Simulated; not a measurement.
# Predicting a coupling of free-standing square Fe monolayer, spacing 2.394 A from a short series in in-plane strain

One exchange coupling of free-standing square Fe monolayer, spacing 2.394 A was computed for several values of in-plane strain. Fit a simple law to all rows but one, and predict the row left out.

Program: an electronic-structure code. Level of theory: LDA; plane-wave spin-polarised DFT, collinear, PAW, exchange couplings from one run's states; PAW set soft_1. Results are calculated unless marked as measured.

In doubt: couplings from runs with rigid moments are approximate, which bears on exchange couplings and what follows from them.

## (1) Starting point

The cell holds 1 atom: 1 Fe. Its edges and angles: a = 2.394 Å, b = 2.394 Å, c = 14.000 Å, α = 90.0°, β = 90.0°, γ = 90.0°. model lattice. Vacuum lies along c.

## (2) The reference run

Contents of input.yaml:

```yaml
crystal:
  lattice:
    - [2.394, 0.0, 0.0]
    - [0.0, 2.394, 0.0]
    - [0.0, 0.0, 14.0]
  atoms:
    - { symbol: Fe, position: [0.0, 0.0, 0.5], spin: 2.7 }
magnetization:
  spin_polarized: true
kpoints:
  mp_grid: { grid: [16, 16, 1] }
  band_path:
    path: [[0.0, 0.0, 0.0], [0.0, 0.5, 0.0], [0.5, 0.5, 0.0], [0.0, 0.0, 0.0]]
    npoints: 11
hamiltonian:
  xc: lda
  pseudopotentials: { kind: paw, paw: { folder: soft_1 }, xc_functional: pbe }
scf:
  occupations: { method: fermi_dirac, width: 0.15 }
  lower_state_search: "off"
output:
  write_bands: true
  eigenstates:
    nscf_kmesh: { grid: [24, 24, 1] }
    top_band: c16
    exchange_couplings: { magnetic: [{ species: Fe }], moments: rigid }
checkpoint:
  read: ground.run
```

Started as:

```bash
dft run input.yaml --threads 4 --pin off --max-ram 8192MiB --backend cpu --events-out ev --progress --plain --runs-dir out
```

Numbers of over 12 decimals in the logs are rounded to 6 here.

Log:

```text
[...]
k-point 0 ↑: bands = [... 4 lower, -7.1771, -5.1810, -4.1866, -2.5171, -2.5171, -1.8773, -1.3195, 2.8471, ... 2 higher]
  k-point 1 ↑: bands = [... 4 lower, -7.0613, -5.1286, -4.1533, -2.7189, -2.5107, -1.9237, -1.0693, 2.9446, ... 2 higher]
  k-point 2 ↑: bands = [... 4 lower, -6.7304, -4.9657, -4.0557, -3.1114, -2.4925, -2.0539, -0.5220, 3.2370, ... 2 higher]
  k-point 44 ↓: bands = [... 4 lower, -3.7451, -1.6641, -1.6641, 0.0280, 1.6693, 6.3792, 6.3792, 11.4829, ... 2 higher]
[key lines of the parts left out:]
SCF converged after 2 iterations
Magnetization: 2.8613 μB (9.4307 up, 6.5693 down)
Free energy (F): -4417.596511 eV
Fermi energy:    -1.485809 eV
```

It took 5.3 s on 4 threads of Arm Neoverse V2, shared host; peak memory 0.43 GiB; 20 s of CPU time.

The state is ferromagnetic, the couplings are taken by the formula for rigid moments, and E = −Σ J_ij e_i·e_j over ordered pairs of unit vectors. The series follows the Fe–Fe pairs at 2.39 Å that are the strongest in this run. The other runs scale the plane of the sheet and the atoms with it by 1 + ε, without relaxing, and converge the same order anew.

## (3) The series

| strain ε (%) | J (meV) | mean-field temperature (K) | largest moment (μB) | cheapest rotation on the mesh | gap |
| --- | --- | --- | --- | --- | --- |
| -4 | 22.69 | 392 | 2.48 | negative | none |
| -2 | 27.33 | 553 | 2.61 | not negative | none |
| -1 | 28.73 | 612 | 2.67 | not negative | none |
| 0 | 29.88 | 662 | 2.72 | not negative | none |
| +1 | 30.89 | 704 | 2.77 | not negative | none |
| +2 | ? | ? | ? | ? | ? |
| +4 | 33.84 | 829 | 2.89 | not negative | none |

The cheapest rotation is the lowest energy of a small turn of the moments; a negative one marks a state that is not the lowest by its couplings. Wanted: J at strain ε = +2 %.

## (4) The fit

J is a net of several terms, and no law is assured; as a first guess try a power of the distance, |J| ∝ d^(−n), a straight line of ln|J| against ln(1 + ε): ln|J| = a + b ln(1 + ε), with n = −b.

| x = ln(1 + ε) | y = ln\|J\| | x − x̄ | y − ȳ | fit |
| --- | --- | --- | --- | --- |
| -0.04082 | 3.122 | -0.0372 | -0.234 | 3.179 |
| -0.02020 | 3.308 | -0.0166 | -0.0482 | 3.277 |
| -0.01005 | 3.358 | -0.00640 | 0.00176 | 3.326 |
| 0 | 3.397 | 0.00365 | 0.0410 | 3.374 |
| 0.009950 | 3.430 | 0.0136 | 0.0742 | 3.421 |
| 0.03922 | 3.522 | 0.0429 | 0.165 | 3.560 |

With x̄ = -0.003651 and ȳ = 3.356, least squares gives b = Σ(x − x̄)(y − ȳ)/Σ(x − x̄)² = 4.754 and a = ȳ − b x̄ = 3.374. At x = 0.01980 the line gives y = 3.468, so J = 32.1 meV.

## (5) Summary of results

```
J predicted by the fit                     : 32.1 meV
J of the withheld run                      : 31.9 meV
mean-field temperature of the withheld run : 745 K
largest moment of the withheld run         : 2.81 μB
its cheapest rotation and gap              : not negative, none
```

The fit predicts 32.1 meV, and the withheld run gave 31.9 meV: a miss of under 1 %. The line holds the rows used within 6 % of J. No exponent is read from so poor a fit. In 7 of the 7 runs the program gave no Tyablikov temperature (state not lowest and low dimensional). Where the cheapest rotation is negative the state is not the lowest by its own couplings, or nearly so, and the mean-field temperature can be that of another order; the fit is made on J alone.

What this leaves open: Computed site moments are counted inside spheres whose size follows the cell. Couplings at rigid moments can miss size and sign. Atoms were strained with the cell and not relaxed. Temperatures are mean-field values for classical spins, which lie above the model's own transition. Against total energies, these couplings put the other orders at 92 meV («antiferro q=(0,1/2,0) +−», self-consistent 123) and 234 meV («antiferro q=(1/2,1/2,0) +−», self-consistent 254) a magnetic atom above «ferro +» (free energies at a smearing of 0.15 eV; pairs out to 5.4 Å, the last 1 Å of which moves the sums by up to 4.5 meV; q in fractions of the reciprocal vectors of the smallest cell). Left out of this account: 4 Monte Carlo runs that failed a check (kept pairs that miss the full mean field or do not join the spins in all directions, a cold end out of equilibrium, or a doubtful anisotropy). The program's own search for lower states was off in the run that this rests on.

[Logs and program files are shortened in this print: banners, set-up blocks, solver, clock and traceback lines can be left out without a mark of their own.]

[Logs are printed without paths, hosts, clocks, repeated set-up lines and the standing remarks that a program may print on its own settings, such as how far it seeks lower states.]

[Hosts, paths, dates, database ids (printed as entryN), source tags and the programs' standing remarks are cut or masked in the printed files.]

[Where a cell is said to come from a database of computed structures, the database is the Materials Project.]
